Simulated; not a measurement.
# H-type TaSe2 bilayer (3R stacking) in a perpendicular field, part 2 of 3

What dipole does a perpendicular field induce in the H-type TaSe2 bilayer (3R stacking)? A positive field points along +c.

Plane-wave DFT, PBE-D4, built-in PAW (the session's first sound run).

So far. Step 2 (Relaxing the slab): The lattice constant a goes from 3.470 to 3.439 Å.

**3. Atoms held, field 0, start network**

A sawtooth potential applies the field, turning back in the middle of the vacuum. With the dipole correction the typed value is the field outside the slab. The induced dipole is small, so the SCF threshold is tight.

The cell differs from the one that the last finished run ended in (c 52.235 → 27.735 Å).

input.yaml

```yaml
crystal:
  lattice:
    - [3.438698439, 0.0, 0.0]
    - [-1.7193492195, 2.9780002041, 0.0]
    - [0.0, 0.0, 27.7345731405]
  atoms:
    - { symbol: Se, position: [0.3333333333, 0.6666666667, 0.3245047239] }
    - { symbol: Ta, position: [0.0, 0.0, 0.3852511858] }
    - { symbol: Se, position: [0.3333333333, 0.6666666667, 0.445631244] }
    - { symbol: Se, position: [0.6666666667, 0.3333333333, 0.5544406563] }
    - { symbol: Ta, position: [0.3333333333, 0.6666666667, 0.6148542425] }
    - { symbol: Se, position: [0.6666666667, 0.3333333333, 0.6754952761] }
kpoints:
  mp_grid: { grid: [18, 18, 1] }
  band_path:
    path: [[0, 0, 0], [0.5, 0, 0], [0.33333333, 0.33333333, 0], [0, 0, 0]]
    npoints: 16
hamiltonian:
  xc: pbe
  dispersion: d4
scf:
  occupations: { method: fermi_dirac, width: 0.05 }
  convergence: { dr2_threshold: 1.0e-10 }
efield:
  axis: 3
  dipole_correction: true
  ramp_position: 0.97
  ramp_width: 0.06
  amplitude: 0
output:
  dos: { projected: true, e_range: [-6, 5] }
  bader: true
  write_potential: true
  write_density: true
  volumetric_format: npy
  elf: true
```

Started as:

```
> dft run input.yaml --threads 4 --pin off --max-ram 12288MiB --backend cpu --events-out ev --progress --plain --runs-dir out
```

Numbers of over 12 decimals in the logs are rounded to 6 here.

Output:

```text
[...]
Crystal: 6 atoms, lattice volume = 284.014 Å³
Basis set: ecut = 420 eV, 5529 PW (Γ)
Bands: 54, of which v1, the nominal top of the filled ones, is band 45 counted from 1 (44 counted from 0)
Symmetry: 6 space group operations
[...]
k-points: 37 of 324 (time reversal used)
[...]
SCF iter   1: F=—  HF=-41747.612375 eV  |F-HF|=—  |Δ(HF+E_count)|=         —  Δρ=3.26e-3  dr2=2.65e-1  ethr=1.77e-3  p=-0.004 e·Å  D=-2.50e-3 V/Å  ΔV_dip=0.07 eV  dr2_dipole=5.06e-2  V_vac-E_F(+/−)=4.91/4.84 eV  ⟨swp⟩=7.6  Hψ=7538  notcnv=0  defer=12
efield: sawtooth ramp at fractional position 0.9700 (set: `efield.ramp_position`, or a place that a band, a saddle search or an elastic batch's reference lends), width 0.0600; the density the first Hamiltonian is built on has a dipole p = -0.004 e·Å; the dipole correction subtracts the counter field D = -2.50e-3 V/Å, which shifts the + side's vacuum level by +0.07 eV against the − side's; the planar-averaged density in the ramp window peaks in size at 2.1e-5 e/Å³
[...]
SCF iter   2: F=—  HF=-41747.612145 eV  |F-HF|=—  |Δ(HF+E_count)|=   2.30e-4  Δρ=1.59e-3  dr2=1.75e-2  ethr=2.94e-4  p=0.004 e·Å  D=2.35e-3 V/Å  ΔV_dip=-0.07 eV  dr2_dipole=8.72e-4  V_vac-E_F(+/−)=5.46/5.53 eV  ⟨swp⟩=2.3  Hψ=2958  notcnv=0  defer=80
[...]
SCF iter  11: F=-41747.609321 eV  HF=-41747.609321 eV  |F-HF|=1.24e-10  |Δ(HF+E_count)|=  1.67e-10  Δρ=8.50e-8  dr2=2.86e-11  ethr=1.00e-12  p=0.000 e·Å  D=3.02e-4 V/Å  ΔV_dip=-0.01 eV  dr2_dipole=4.82e-12  V_vac-E_F(+/−)=5.39/5.39 eV  ⟨swp⟩=10.4  Hψ=6153  notcnv=0
SCF 1 converged in 11 iterations: F = -41747.609321 eV  dr2 = 2.86e-11
[...]
NSCF: frozen V_eff on 49 k-points
efield: sawtooth ramp at fractional position 0.9700 (kept from the solve that this one continues, or follows in the run), width 0.0600; the density the first Hamiltonian is built on has a dipole p = 0.000 e·Å; the dipole correction subtracts the counter field D = 3.02e-4 V/Å, which shifts the + side's vacuum level by -0.01 eV against the − side's; the planar-averaged density in the ramp window peaks in size at 1.5e-5 e/Å³
[...]
SCF converged after 11 iterations
Free energy (F): -41747.609321 eV
[...]
Internal energy: -41747.567239 eV  (E = F + TS)
E sigma→0 (E₀):  -41747.588280 eV
Entropy (-TS):   -0.042081 eV (-7.014 meV/atom)
Fermi energy:    2.282095 eV
Dipole field:    D = 0.000305 V/Å  (p = 0.000478 e·Å, saw-weighted, corrected)
Work function:   Φ+ = 5.3860 eV   Φ− = 5.3945 eV
Levels:          The Fermi level and band energies are counted from a zero that moves with the ramp; work functions are not
[...]
--- Band table (eV; the first three rows and the last of 37) ---
  k-point 0: bands = [... 41 lower, 1.4271, 1.4655, 1.4655, 2.7863, 3.3780, 5.4457, 5.4457, 5.5451, ... 5 higher]
  k-point 1: bands = [... 41 lower, 1.3912, 1.4315, 1.5632, 2.7735, 3.2961, 5.4051, 5.4498, 5.4642, ... 5 higher]
  k-point 2: bands = [... 41 lower, 1.1927, 1.3168, 1.6074, 2.7159, 3.0621, 5.1245, 5.2540, 5.3240, ... 5 higher]
  k-point 36: bands = [... 41 lower, -0.4688, 0.4799, 0.5549, 2.9583, 2.9692, 4.4930, 4.5001, 5.8627, ... 5 higher]
--- Bader charges: 6 sites ---
  site symbol  charge [e]  shift [e]
     0     Se     -0.7625     0.0026
     1     Ta      1.5261     0.0052
     2     Se     -0.7626     0.0026
     3     Se     -0.7630     0.0026
     4     Ta      1.5252     0.0052
     5     Se     -0.7633     0.0027
  estimated error of the sums over rays = 8.7e-4 e
```

Run time: 29 s. Hardware: 4 threads of Intel Xeon Platinum 8488C (Sapphire Rapids), shared host; peak memory 1.1 GiB; 1.9 min of CPU time.

The column dr2 measures how far the density is from self-consistency, as an energy; F and HF (Harris–Foulkes) agree once it is small.

This step gave:

```yaml
energy_at_zero_smearing: -41747.5883 eV
work_function_upper_face: 5.386 eV
dipole_along_the_normal: 4.78e-4 e·Å
```

Running mean over a fixed 2.7 Å (it still follows the layers) of the planar mean; the ramp of the sawtooth is left out. The electron's electrostatic potential energy less the Fermi level by z:

```csv
z (Å),electron's electrostatic potential energy less the Fermi level (eV)
4,5.39
5,5.39
6,5.35
7,4.46
8,1.27
9,-3.05
10,-7.95
11,-8.27
12,-5.55
13,-0.413
14,0.556
15,-1.31
16,-6.99
17,-8.32
18,-7.34
19,-1.61
20,2.19
21,4.96
22,5.37
23,5.38
24,5.39
```

The density of states has structure finer than the step of the table below, so its rows give means over 0.25 eV, whole bins alone (the curve runs from -6 to 1.99 eV). Peaks (eV: height): -4.480: 9.12, -4.210: 8.78, -3.740: 11.1, -3.570: 10.7, -3.520: 11.9, -2.720: 10.5, -1.750: 10.8.

Density of states against energy, zero at the Fermi level; means over each step:

```csv
energy (eV),density of states (states/eV a cell)
-5.75,0.603
-5.50,2.29
-5.25,2.98
-5.00,4.76
-4.75,3.42
-4.50,5.33
-4.25,5.21
-4.00,3.19
-3.75,5.68
-3.50,6.60
-3.25,2.41
-3.00,2.88
-2.75,6.66
-2.50,6.45
-2.25,3.99
-2.00,3.20
-1.75,7.61
-1.50,8.87
-1.25,6.72
-1.00,4.51
-0.75,2.06
-0.50,0.788
-0.25,4.23
0.00,5.49
0.25,3.04
0.50,1.87
0.75,0.387
1.00,0.223
1.25,0
```

Projected DOS per atom over height of the atomic layer and energy from the Fermi level. Layers: Se Ta Se Se Ta Se from below.

Ten even steps from '_' (0.00 states/eV) to '@' (1.89 states/eV), each cell a mean:
```
____________
____________
____________
__..____..__
__++____++__
..@@....@@..
__==____++__
::__....__::
**::++++::++
@@++%%%%++%%
====++++==**
------------
**++**++++++
==::==--::==
::::::::::::
**++****++**
--::----::--
++--==++--++
::--------::
::--====--::
....::::....
____________
```
Columns: height of the atomic layer (Å) from 9 to 18.7 (not evenly spaced); rows upwards: energy from the Fermi level (eV) from -5.96 to 1.96.

The electronic bands at the labelled points (eV, zero at the Fermi level):

```csv
point,band 41,band 42,band 43,band 44,band 45,band 46,band 47,band 48
Γ,-0.85,-0.85,-0.82,-0.82,0.50,1.10,3.16,3.16
halfway,-1.48,-1.36,-1.30,-1.01,-0.13,-0.07,2.52,2.83
M,-1.77,-1.43,-0.97,-0.81,-0.40,-0.36,3.20,3.23
halfway,-2.46,-2.27,-1.69,-1.53,0.18,0.25,2.87,2.88
K,-2.78,-2.75,-1.80,-1.73,0.68,0.69,2.21,2.22
halfway,-1.72,-1.66,-1.09,-0.88,-0.10,-0.04,2.27,2.58
Γ,-0.85,-0.85,-0.82,-0.82,0.50,1.10,3.16,3.16
```

ELF in the ca plane at fractional y = 0.667, with atoms of Se and Ta within 0.2 Å of it. It is the smooth field of the valence electrons, not physical close to the nuclei.

Ten even steps from '0' (0.00) to '9' (0.88), each cell a mean:
```
00000000000000000123432122124331003788775323
00000000000000000011221122112210004788776434
00000000000000012456663111256654102677764212
00000000000000247888887312588888510256632453
00000000000002479997677523686689830012225777
00000000000012589983157523673269950001127416
00000000000002589995367523674379940012126647
00000000000001368998887423688899720134424776
00000000000000125778875211478876301467752222
```
Columns run along c (16.0 Å, from fractional 0.07 to 0.64 of the cell), rows up along a (3.4 Å). Atoms in or near the plane, at fractional coordinates: Se at (0.32, 0.33), Se at (0.45, 0.33), Ta at (0.61, 0.33).

Valence density in the ca plane at fractional y = 0.667, with atoms of Se and Ta within 0.2 Å of it. It is the smooth field of the valence electrons, not physical close to the nuclei.

Ten steps, logarithmic in the rise over the least value, from '0' (0 e/Å³) to '9' (33 e/Å³), each cell a mean:
```
00000000000000000000011111111000000011111111
00000000000000000000001121110000000111111101
00000000000000000001111111111110000011111111
00000000000000000112221111122221000001112332
00000000000000000136642111135652100000113555
00000000000000000259962111248973100000024555
00000000000000000248852111137863100000014555
00000000000000000124432111123432100000112444
00000000000000000011111111111111000011111111
```
Columns run along c (16.0 Å, from fractional 0.07 to 0.64 of the cell), rows up along a (3.4 Å). Atoms in or near the plane, at fractional coordinates: Se at (0.32, 0.33), Se at (0.45, 0.33), Ta at (0.61, 0.33).

Electrostatic potential energy in the ca plane at fractional y = 0.667, with atoms of Se and Ta within 0.2 Å of it. With pseudopotentials it is smooth inside the atoms' cores, unlike the true potential.

Values in eV, 5 rows by 16 columns, each cell a mean:
```
  8   8   8   8   8   7   6   4  -6  -6   4   6   6  -3   1   2
  8   8   8   8   8   7   4  -1  -3  -3  -1   4   6   1  -1  -6
  8   8   8   8   8   7  -7 -13  -2  -2 -13  -7   6   5 -13 -29
  8   8   8   8   8   7  -8  -9  -3  -3  -9  -8   6   5 -16 -30
  8   8   8   8   8   7   0  -9  -1  -1  -9   0   6   3  -5 -17
```
Columns run along c (16.0 Å, from fractional 0.07 to 0.64 of the cell; values clipped at the 3rd and 97th percentile), rows up along a (3.4 Å). Atoms in or near the plane, at fractional coordinates: Se at (0.32, 0.33), Se at (0.45, 0.33), Ta at (0.61, 0.33).

The work function of the upper face is 5.39 eV.

**4. Single point, field 0.03 V/Å**

Edit input.yaml of step 3 so:

```diff
@@ -28,6 +28,4 @@
   ramp_width: 0.06
-  amplitude: 0
+  amplitude: 0.03
 output:
-  dos: { projected: true, e_range: [-6, 5] }
-  bader: true
   write_potential: true
@@ -35,2 +33 @@
   volumetric_format: npy
-  elf: true
```

Output:

```text
[...]
Crystal: 6 atoms, lattice volume = 284.014 Å³
Basis set: ecut = 420 eV, 5529 PW (Γ)
Bands: 54, of which v1, the nominal top of the filled ones, is band 45 counted from 1 (44 counted from 0)
Symmetry: 6 space group operations
[...]
k-points: 37 of 324 (time reversal used)
[...]
k-point 0: bands = [... 41 lower, 1.4271, 1.4656, 1.4656, 2.7863, 3.3779, 5.4456, 5.4456, 5.5458, ... 5 higher]
  k-point 1: bands = [... 41 lower, 1.3912, 1.4315, 1.5631, 2.7736, 3.2961, 5.4041, 5.4514, 5.4643, ... 5 higher]
  k-point 2: bands = [... 41 lower, 1.1927, 1.3168, 1.6073, 2.7159, 3.0621, 5.1239, 5.2546, 5.3240, ... 5 higher]
  k-point 36: bands = [... 41 lower, -0.4684, 0.4820, 0.5531, 2.9587, 2.9688, 4.4929, 4.5002, 5.8614, ... 5 higher]
[key lines of the parts left out:]
SCF converged after 12 iterations
Free energy (F): -41747.609639 eV
Fermi energy:    2.282097 eV
Dipole field:    D = 0.013214 V/Å  (p = 0.020740 e·Å, saw-weighted, corrected)
```

Elapsed: 17 s, on 4 threads; peak memory 1 GiB; 65 s of CPU time.

The dipole is 0.0207 e·Å.

**5. Atoms held, field -0.03 V/Å**

Edit input.yaml of step 4 so:

```diff
@@ -28,3 +28,3 @@
   ramp_width: 0.06
-  amplitude: 0.03
+  amplitude: -0.03
 output:
```

Output:

```text
[...]
Crystal: 6 atoms, lattice volume = 284.014 Å³
Basis set: ecut = 420 eV, 5529 PW (Γ)
Bands: 54, of which v1, the nominal top of the filled ones, is band 45 counted from 1 (44 counted from 0)
Symmetry: 6 space group operations
[...]
k-points: 37 of 324 (time reversal used)
[...]
k-point 0: bands = [... 41 lower, 1.4271, 1.4655, 1.4655, 2.7861, 3.3779, 5.4458, 5.4458, 5.5442, ... 5 higher]
  k-point 1: bands = [... 41 lower, 1.3911, 1.4315, 1.5632, 2.7734, 3.2961, 5.4061, 5.4480, 5.4640, ... 5 higher]
  k-point 2: bands = [... 41 lower, 1.1926, 1.3167, 1.6074, 2.7157, 3.0621, 5.1249, 5.2534, 5.3240, ... 5 higher]
  k-point 36: bands = [... 41 lower, -0.4692, 0.4778, 0.5566, 2.9579, 2.9695, 4.4931, 4.4999, 5.8639, ... 5 higher]
[key lines of the parts left out:]
SCF converged after 12 iterations
Free energy (F): -41747.609611 eV
Fermi energy:    2.282037 eV
Dipole field:    D = -0.012608 V/Å  (p = -0.019789 e·Å, saw-weighted, corrected)
```

It took 16 s on 4 threads; peak memory 1 GiB.

The dipole is -0.0198 e·Å.

**6. Atoms held, field 0.15 V/Å**

Edit input.yaml of step 5 so:

```diff
@@ -26,5 +26,5 @@
   dipole_correction: true
-  ramp_position: 0.97
-  ramp_width: 0.06
-  amplitude: -0.03
+  ramp_position: 0.9603
+  ramp_width: 0.0793
+  amplitude: 0.15
 output:
```

Output:

```text
[...]
Crystal: 6 atoms, lattice volume = 284.014 Å³
Basis set: ecut = 420 eV, 5529 PW (Γ)
Bands: 54, of which v1, the nominal top of the filled ones, is band 45 counted from 1 (44 counted from 0)
Symmetry: 6 space group operations
[...]
k-points: 37 of 324 (time reversal used)
[...]
k-point 0: bands = [... 41 lower, 1.4261, 1.4654, 1.4654, 2.7860, 3.3773, 5.4446, 5.4446, 5.5480, ... 5 higher]
  k-point 1: bands = [... 41 lower, 1.3910, 1.4308, 1.5624, 2.7733, 3.2955, 5.3988, 5.4564, 5.4632, ... 5 higher]
  k-point 2: bands = [... 41 lower, 1.1924, 1.3161, 1.6064, 2.7158, 3.0615, 5.1195, 5.2558, 5.3241, ... 5 higher]
  k-point 36: bands = [... 41 lower, -0.4672, 0.4898, 0.5454, 2.9597, 2.9666, 4.4919, 4.5001, 5.8557, ... 5 higher]
[key lines of the parts left out:]
SCF converged after 12 iterations
Free energy (F): -41747.616991 eV
Fermi energy:    2.281632 eV
Dipole field:    D = 0.064861 V/Å  (p = 0.101804 e·Å, saw-weighted, corrected)
```

Elapsed: 17 s, on 4 threads; peak memory 1 GiB.

The dipole is 0.102 e·Å.

**7. Atoms held, field 0.25 V/Å**

Edit input.yaml of step 6 so:

```diff
@@ -28,3 +28,3 @@
   ramp_width: 0.0793
-  amplitude: 0.15
+  amplitude: 0.25
 output:
```

Output:

```text
[...]
Crystal: 6 atoms, lattice volume = 284.014 Å³
Basis set: ecut = 420 eV, 5529 PW (Γ)
Bands: 54, of which v1, the nominal top of the filled ones, is band 45 counted from 1 (44 counted from 0)
Symmetry: 6 space group operations
[...]
k-points: 37 of 324 (time reversal used)
[...]
k-point 0: bands = [... 41 lower, 1.4243, 1.4647, 1.4647, 2.7848, 3.3761, 5.4430, 5.4430, 5.5486, ... 5 higher]
  k-point 1: bands = [... 41 lower, 1.3903, 1.4293, 1.5612, 2.7722, 3.2943, 5.3925, 5.4559, 5.4631, ... 5 higher]
  k-point 2: bands = [... 41 lower, 1.1917, 1.3146, 1.6051, 2.7148, 3.0603, 5.1131, 5.2553, 5.3245, ... 5 higher]
  k-point 36: bands = [... 41 lower, -0.4669, 0.4956, 0.5384, 2.9598, 2.9641, 4.4903, 4.4993, 5.8501, ... 5 higher]
[key lines of the parts left out:]
SCF converged after 12 iterations
Free energy (F): -41747.630550 eV
Fermi energy:    2.280502 eV
Dipole field:    D = 0.107910 V/Å  (p = 0.169371 e·Å, saw-weighted, corrected)
```

Run time: 19 s. Hardware: 4 threads; peak memory 1 GiB.

The dipole is 0.169 e·Å.

**8. Single point, field -0.25 V/Å**

Edit input.yaml of step 7 so:

```diff
@@ -28,4 +28,6 @@
   ramp_width: 0.0793
-  amplitude: 0.25
+  amplitude: -0.25
 output:
+  dos: { projected: true, e_range: [-6, 5] }
+  bader: true
   write_potential: true
@@ -33 +35,2 @@
   volumetric_format: npy
+  elf: true
```

Output:

```text
[...]
Crystal: 6 atoms, lattice volume = 284.014 Å³
Basis set: ecut = 420 eV, 5529 PW (Γ)
Bands: 54, of which v1, the nominal top of the filled ones, is band 45 counted from 1 (44 counted from 0)
Symmetry: 6 space group operations
[...]
k-points: 37 of 324 (time reversal used)
[...]
k-point 36: bands = [... 41 lower, -0.4745, 0.4603, 0.5676, 2.9527, 2.9701, 4.4916, 4.4967, 5.8706, ... 5 higher]
--- Bader charges: 6 sites ---
  site symbol  charge [e]  shift [e]
     0     Se     -0.7501     0.0026
     1     Ta      1.5280     0.0052
     2     Se     -0.7631     0.0026
     3     Se     -0.7624     0.0026
     4     Ta      1.5233     0.0052
     5     Se     -0.7757     0.0027
  estimated error of the sums over rays = 8.4e-4 e
[key lines of the parts left out:]
SCF converged after 12 iterations
Free energy (F): -41747.630312 eV
Fermi energy:    2.279608 eV
Dipole field:    D = -0.107302 V/Å  (p = -0.168417 e·Å, saw-weighted, corrected)
```

Run time: 31 s. Hardware: 4 threads; peak memory 1.1 GiB; 2 min of CPU time.

The dipole is -0.168 e·Å.

**9. Response, atoms held**

This step: plane-wave DFT, PBE-D4, built-in PAW; response to a field along the normal, atoms held.

The dipoles give the slope, and the difference of two potentials shows where the field is screened.

This step gave:

```yaml
equivalent_conductor_thickness_p_eps_0ae: 11.94 Å
distance_between_the_outer_atoms: 9.735 Å
```

Dipole of the cell against applied field:

```csv
applied field (V/Å),dipole of the cell (e·Å)
-0.250,-0.168
-0.030,-0.0198
0.000,4.8e-4
0.030,0.0207
0.150,0.102
0.250,0.169
```

Local field over the applied field, running mean. From the potentials at -0.03 and 0.03 V/Å; running mean over 2.5 Å. The local field over applied field by z:

```csv
z (Å),local field over applied field
5,0.996
6,0.964
7,0.796
8,0.459
9,0.145
10,0.0341
11,0.0133
12,-0.00810
13,0
14,-7.8e-4
15,-0.00295
16,-8.8e-4
17,0.0124
18,0.0506
19,0.211
20,0.553
21,0.863
22,0.979
23,0.998
```

Electrons, planar mean, per unit field. The induced electron density by z:

```csv
z (Å),induced electron density (e/Å³ per V/Å)
4.5,5.6e-6
5.0,1.8e-5
5.5,5.6e-5
6.0,1.7e-4
6.5,4.6e-4
7.0,0.00118
7.5,0.00258
8.0,0.00358
8.5,0.00173
9.0,7.9e-4
9.5,6.8e-4
10.0,-0.00100
10.5,4.7e-4
11.0,5.2e-4
11.5,-9.1e-5
12.0,-1.3e-4
12.5,2.0e-4
13.0,-1.8e-4
13.5,-1.9e-4
14.0,7.8e-5
14.5,2.5e-4
15.0,-7.0e-5
15.5,-7.6e-5
16.0,2.3e-4
16.5,-6.1e-5
17.0,-0.00128
17.5,0.00108
18.0,2.5e-5
18.5,-8.1e-4
19.0,-0.00101
19.5,-0.00304
20.0,-0.00328
20.5,-0.00176
21.0,-7.3e-4
21.5,-2.7e-4
22.0,-9.3e-5
22.5,-3.1e-5
23.0,-9.6e-6
23.5,-3.0e-6
```

By hand: between -0.03 and 0.03 V/Å the dipole changes by 0.04053 e·Å, a slope of 0.6755 e·Å²/V. A perfect conductor of thickness t has p = ε₀AEt, so t = 180.95 × 0.6755 / 10.240 = 11.94 Å (e/ε₀ = 180.95 V·Å, A in Å²).

The induced dipole is that of a conductor 11.94 Å thick.

[end of part 2 of 3]

[Logs are printed without paths, hosts, clocks, repeated set-up lines and the standing remarks that a program may print on its own settings, such as how far it seeks lower states.]

[Hosts, paths, dates, database ids (printed as entryN), source tags and the programs' standing remarks are cut or masked in the printed files.]

[Maps of the electrostatic potential energy from the program leave out the sawtooth potential of an applied field or a dipole correction, so their vacuum need not be flat; planar profiles and work functions include it.]

[The density of states shown here was stored with 400 of the rows of the run's finer table, so its peaks can read low, often by over a quarter, or be missed, and its means over a window can be off by a tenth or more.]
